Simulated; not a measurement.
# Band gap of Te2W (2H monolayer) from density functionals to GW

Aim: the gap of Te2W (2H monolayer) at several levels of theory on one structure, with the time that each takes.

Method: density functionals, hybrids and G0W0, plane waves, PAW.

Report form: the programs' logs are mostly left out.

**1. Starting point**

The cell holds 3 atoms: 1 W and 2 Te. Its edges and angles: a = 3.450 Å, b = 3.450 Å, c = 30.500 Å, α = 90.0°, β = 90.0°, γ = 120.0°. Vacuum lies along c.

Structure file:

```cif
data_structure
_symmetry_space_group_name_H-M 'P 1'
_symmetry_Int_Tables_number 1
_cell_length_a 3.4502
_cell_length_b 3.4502
_cell_length_c 30.5000
_cell_angle_alpha 90.000
_cell_angle_beta 90.000
_cell_angle_gamma 120.000
_cell_volume 314.43
loop_
_atom_site_label
_atom_site_type_symbol
_atom_site_fract_x
_atom_site_fract_y
_atom_site_fract_z
_atom_site_occupancy
W1 W 0.33333 0.66667 0.50000 1
Te2 Te 0.66667 0.33333 0.55978 1
Te3 Te 0.66667 0.33333 0.44022 1
```

The structure was relaxed with PBEsol-D3(BJ). The runs that relaxed it are not among those shown. Spin-orbit coupling is left out unless a step names it. The default PAW set here is soft_2. Its files were made with PBE. The Coulomb interaction is cut off across the vacuum.

**2. PBEsol on the 6×6×1 mesh**

Levels along a band path and on the mesh show where this functional puts the band edges.

This step: DFT, PBEsol, plane waves, PAW.

Contents of input.yaml:

```yaml
crystal:
  lattice:
    - [3.4502284554, 0.0, 0.0]
    - [-1.7251142277, 2.9879854912, 0.0]
    - [0.0, 0.0, 30.5]
  atoms:
    - { symbol: W, position: [0.3333333333, 0.6666666667, 0.5] }
    - { symbol: Te, position: [0.6666666667, 0.3333333333, 0.5597793862] }
    - { symbol: Te, position: [0.6666666667, 0.3333333333, 0.4402206138] }
  periodic: [true, true, false]
kpoints:
  mp_grid: { grid: [6, 6, 1] }
  band_path:
    path:
      - [0, 0, 0]
      - [0.5, 0, 0]
      - [0.3333333333333, 0.3333333333333, 0]
      - [0, 0, 0]
    npoints: 10
hamiltonian:
  xc: pbesol
scf:
  occupations: { method: fermi_dirac, width: 0.02 }
  n_extra_bands: 5
output:
  eigenvalues: true
  write_density: true
  write_potential: true
  elf: true
  volumetric_format: npy
```

Started as:

```bash
dft run input.yaml --threads 3 --pin off --max-ram 92160MiB --backend cuda --events-out ev --progress --plain --runs-dir out --devices 1 --max-vram 13GiB
```

Elapsed: 6.1 s, on 1 × NVIDIA H100 80GB HBM3 (shared by 6 runs) with 3 threads of AMD EPYC 7R13 (Zen 3), shared host; peak memory 1 GiB; 7.9 s of CPU time.

Numbers from this step:

```
filled bands                    : 23
gap                             : 1.267 eV
valence top at                  : K
conduction bottom at            : k = (0.200, 0.200, 0.000)
least direct gap                : 1.356 eV
cell height                     : 30.50 Å
thickness between outer atoms   : 3.647 Å
ionisation potential (top face) : 4.713 eV
electron affinity (top face)    : 3.446 eV
```

Over mesh and path the gap is 1.267 eV, from k = (0.333, 0.333, 0.000) to k = (0.200, 0.200, 0.000). The least direct gap found is 1.356 eV, at k = (0.333, 0.333, 0.000). On the 6×6×1 mesh alone the same run gives 1.317 eV, so that mesh misses an edge of PBEsol: 1.317 − 1.267 = +0.050 eV. The program's warnings for this run: xc potential rough in thin density.

**3. PBEsol+SOC on the 6×6×1 mesh**

This run has two-component orbitals with spin-orbit coupling.

This step: DFT, PBEsol with spin-orbit coupling, plane waves, PAW.

input.yaml, the sections that differ from step 2:

```yaml
kpoints:
  mp_grid: { grid: [6, 6, 1] }
  band_path:
    path:
      - [0.0, 0.0, 0.0]
      - [0.5, 0.0, 0.0]
      - [0.3333333333, 0.3333333333, 0.0]
      - [0.2, 0.2, 0.0]
    npoints: 1
scf:
  occupations: { method: fermi_dirac, width: 0.02 }
  n_extra_bands: 10
magnetization:
  noncollinear: true
  spin_orbit: true
output:
  eigenvalues: true
# crystal, hamiltonian: as in step 2
```

It took 7 s on 1 × NVIDIA H100 80GB HBM3 (shared by 6 runs) with 3 threads; peak memory 1 GiB.

This step gave:

```
gap                             : 0.9154 eV
valence top at                  : K
conduction bottom at            : k = (0.200, 0.200, 0.000)
least direct gap                : 1.023 eV
cell height                     : 30.50 Å
thickness between outer atoms   : 3.647 Å
ionisation potential (top face) : 4.449 eV
electron affinity (top face)    : 3.533 eV
```

Over mesh and listed points the gap is 0.915 eV, from k = (0.333, 0.333, 0.000) to k = (0.200, 0.200, 0.000). The least direct gap found is 1.023 eV, at k = (0.333, 0.333, 0.000). On the 6×6×1 mesh alone the same run gives 1.023 eV, so that mesh misses an edge of PBEsol+SOC: 1.023 − 0.915 = +0.108 eV. PBEsol+SOC against PBEsol: 0.915 − 1.267 = −0.352 eV, with the same mesh, set of files (read in its fully relativistic form for the spin-orbit run) and cutoff, and both edges at the same k points. The spin-orbit run sees mesh and listed points alone, so its gap is an upper bound: the coupling can move an edge off these points, the more so as this crystal has no centre of inversion, and the change over the zone, its sign included where it is small, is not known.

**4. HSE06 on the 6×6×1 mesh**

HSE06 mixes in a quarter of exact exchange at short range.

This step: DFT, HSE06, plane waves, PAW.

Edit input.yaml of step 3 so:

```diff
@@ -20,9 +20,6 @@
 hamiltonian:
-  xc: pbesol
+  xc: hse06
 scf:
-  occupations: { method: fermi_dirac, width: 0.02 }
-  n_extra_bands: 10
-magnetization:
-  noncollinear: true
-  spin_orbit: true
+  occupations: { method: fixed }
+  n_extra_bands: 5
 output:
```

It took 21 s on 1 × NVIDIA H100 80GB HBM3 (shared by 6 runs) with 3 threads; peak memory 1.6 GiB.

Numbers from this step:

| Item | Value |
| --- | --- |
| gap | 1.701 eV |
| valence top at | K |
| conduction bottom at | k = (0.200, 0.200, 0.000) |
| least direct gap | 1.826 eV |
| ionisation potential (top face) | 4.940 eV |
| electron affinity (top face) | 3.239 eV |
| exact-exchange fraction | 0.25 |

Over mesh and listed points the gap is 1.701 eV, from k = (0.333, 0.333, 0.000) to k = (0.200, 0.200, 0.000). The least direct gap found is 1.826 eV, at k = (0.333, 0.333, 0.000). On the 6×6×1 mesh alone the same run gives 1.759 eV, so that mesh misses an edge of HSE06: 1.759 − 1.701 = +0.058 eV. HSE06 against PBEsol: 1.701 − 1.267 = +0.434 eV, with the same mesh, files and cutoff, and both edges at the same k points.

**5. G0W0@PBEsol, 9×9×1 mesh, 418 empty bands, screening to 70 eV**

G0W0 replaces the xc potential by a self-energy built once from the orbitals of the start. Levels are corrected in the window of bands that the input names, at points of the mesh.

This step: G0W0 on PBEsol, plane waves, PAW.

Contents of input.yaml:

```yaml
crystal:
  lattice:
    - [3.4502284554, 0.0, 0.0]
    - [-1.7251142277, 2.9879854912, 0.0]
    - [0.0, 0.0, 30.5]
  atoms:
    - { symbol: W, position: [0.3333333333, 0.6666666667, 0.5] }
    - { symbol: Te, position: [0.6666666667, 0.3333333333, 0.5597793862] }
    - { symbol: Te, position: [0.6666666667, 0.3333333333, 0.4402206138] }
  periodic: [true, true, false]
kpoints:
  mp_grid: { grid: [9, 9, 1] }
hamiltonian:
  xc: pbesol
scf:
  occupations: { method: fixed }
  convergence: { dr2_threshold: 1.0e-10 }
gw:
  n_empty_bands: 418
  ecut_chi: 70.0
  qp_bands: [v2, c2]
  qp_kpoints: band_edges
  screening: { model: contour_deformation }
```

Elapsed: 76 s, on 1 × NVIDIA H100 80GB HBM3 (shared by 6 runs) with 3 threads; peak memory 2.2 GiB; 2.2 min of CPU time.

This step gave:

| Property | Result |
| --- | --- |
| bands summed | 441 |
| plane waves in the screening matrix | 443 |
| G0W0 gap over the corrected points | 1.901 eV |
| k of the valence top | 0.3333, 0.3333, 0 |
| k of the conduction bottom | 0.1111, 0.2222, 0 |
| starting gap on the mesh | 1.357 eV |
| Z at the valence top | 0.7221 |
| Z at the conduction bottom | 0.7322 |
| least direct G0W0 gap over the corrected points | 1.984 eV |

Over 11 of 12 irreducible mesh points the G0W0 gap is 1.901 eV, from k = (0.333, 0.333, 0.000) to k = (0.111, 0.222, 0.000). The PBEsol gap of this run on the mesh is 1.357 eV. Other states bound it: the two that bound the G0W0 gap lie 1.374 eV apart in PBEsol, so state for state the correction is 1.901 − 1.374 = +0.527 eV, while gap against gap it is 1.901 − 1.357 = +0.544 eV. The program's warnings for this run: eigensolver not converged.

**6. Gap and time by level**

Each gap is the least one over the points named; times are wall times on shared hosts, not benchmarks. A G0W0 time includes the run's own self-consistent start. Runs with listed points see these and the mesh alone, so an edge that moves elsewhere is missed. Rows marked * are further runs, not shown as steps, whose inputs differ from the G0W0 step on the same start in the columns given; solver thresholds can differ too.

```
       level   mesh       files, cutoff  bands summed, screening                            points  gap (eV)            valence top      conduction bottom  least direct gap (eV)   time
      PBEsol  6×6×1  soft_2 PAW, 420 eV                        -                     mesh and path     1.267  (0.333, 0.333, 0.000)  (0.200, 0.200, 0.000)                  1.356  6.1 s
  PBEsol+SOC  6×6×1  soft_2 PAW, 420 eV                        -            mesh and listed points     0.915  (0.333, 0.333, 0.000)  (0.200, 0.200, 0.000)                  1.023    7 s
       HSE06  6×6×1  soft_2 PAW, 420 eV                        -            mesh and listed points     1.701  (0.333, 0.333, 0.000)  (0.200, 0.200, 0.000)                  1.826   21 s
G0W0@PBEsol*  9×9×1  soft_2 PAW, 420 eV               190, 38 eV  11 of 12 irreducible mesh points     1.878  (0.333, 0.333, 0.000)  (0.111, 0.222, 0.000)                  2.001   35 s
 G0W0@PBEsol  9×9×1  soft_2 PAW, 420 eV               441, 70 eV  11 of 12 irreducible mesh points     1.901  (0.333, 0.333, 0.000)  (0.111, 0.222, 0.000)                  1.984   76 s
```

**7. What came out**

| Item | Value |
| --- | --- |
| PBEsol, over mesh and path | 1.267 eV |
| PBEsol+SOC, over mesh and listed points | 0.915 eV |
| HSE06, over mesh and listed points | 1.701 eV |
| G0W0@PBEsol (441 bands, 9×9×1), over 11 of 12 irreducible mesh points | 1.901 eV |
| known limits | finite bands, screening cutoff and k mesh; no spin-orbit coupling in G0W0; screening cutoff under 40 eV in some runs |

**Reading.** The rows run from 0.915 eV (PBEsol+SOC) to 1.901 eV (G0W0@PBEsol (441 bands, 9×9×1)). They differ in mesh, bands and screening cutoff of G0W0 and the points over which the gap was sought as well as in level, so only pairs that share these are like for like. PBEsol+SOC against PBEsol: 0.915 − 1.267 = −0.352 eV, with the same mesh, set of files (read in its fully relativistic form for the spin-orbit run) and cutoff, and both edges at the same k points. The spin-orbit run sees mesh and listed points alone, so its gap is an upper bound: the coupling can move an edge off these points, the more so as this crystal has no centre of inversion, and the change over the zone, its sign included where it is small, is not known. HSE06 against PBEsol: 1.701 − 1.267 = +0.434 eV, with the same mesh, files and cutoff, and both edges at the same k points. G0W0@PBEsol (441 bands, 9×9×1) moves the gap of its own start on the mesh by 1.901 − 1.357 = +0.544 eV, with other states at the edges (they lie 1.374 eV apart at the start). Over mesh and path, PBEsol puts the conduction bottom at k = (0.200, 0.200, 0.000), where no G0W0 correction was computed. The G0W0 gap over the whole zone is therefore not known from this run; at its settings it can only be equal to or under the 1.901 eV found, and no correction is carried over from another point. For the start itself the gap is 1.267 eV over mesh and path and 1.357 eV on the mesh of the G0W0 run, in runs that differ in mesh (6×6×1 and 9×9×1). What spin-orbit coupling does to the G0W0 levels was not computed, so no sum with the G0W0 gap is formed. For G0W0@PBEsol: from 190 bands and 38 eV to 441 bands and 70 eV the gap moves by 1.901 − 1.878 = +0.023 eV; bands and screening cutoff rise together, so their parts are not told apart. Two runs can't test a law of convergence, so the limit is not known. For G0W0@PBEsol (441 bands, 9×9×1): the program's warnings for this run: eigensolver not converged. The G0W0 runs are scalar-relativistic. No pair of G0W0 runs that differ in the mesh alone is shown (9×9×1 is a supercell whose nearest images lie 31 Å apart), so the error from the mesh is not known here. G0W0 is shown with one set of atomic data (soft_2 PAW), so the error from the files is not known here. A screening cutoff under 40 eV is crude: G0W0@PBEsol with 190 bands at 38 eV.

[Paths, hosts, dates, memory and timing lines, banners, echoed tables and standing remarks are left out of the program output.]

[Logs are printed without paths, hosts, clocks, repeated set-up lines and the standing remarks that a program may print on its own settings, such as how far it seeks lower states.]

[Runs of the session that timed out or met a known fault of the program may be left out.]

[Cells called generated may have been cut or substituted from an entry of the Crystallography Open Database or the Materials Project.]

[Hosts, paths, dates, database ids (printed as entryN), source tags and the programs' standing remarks are cut or masked in the printed files.]
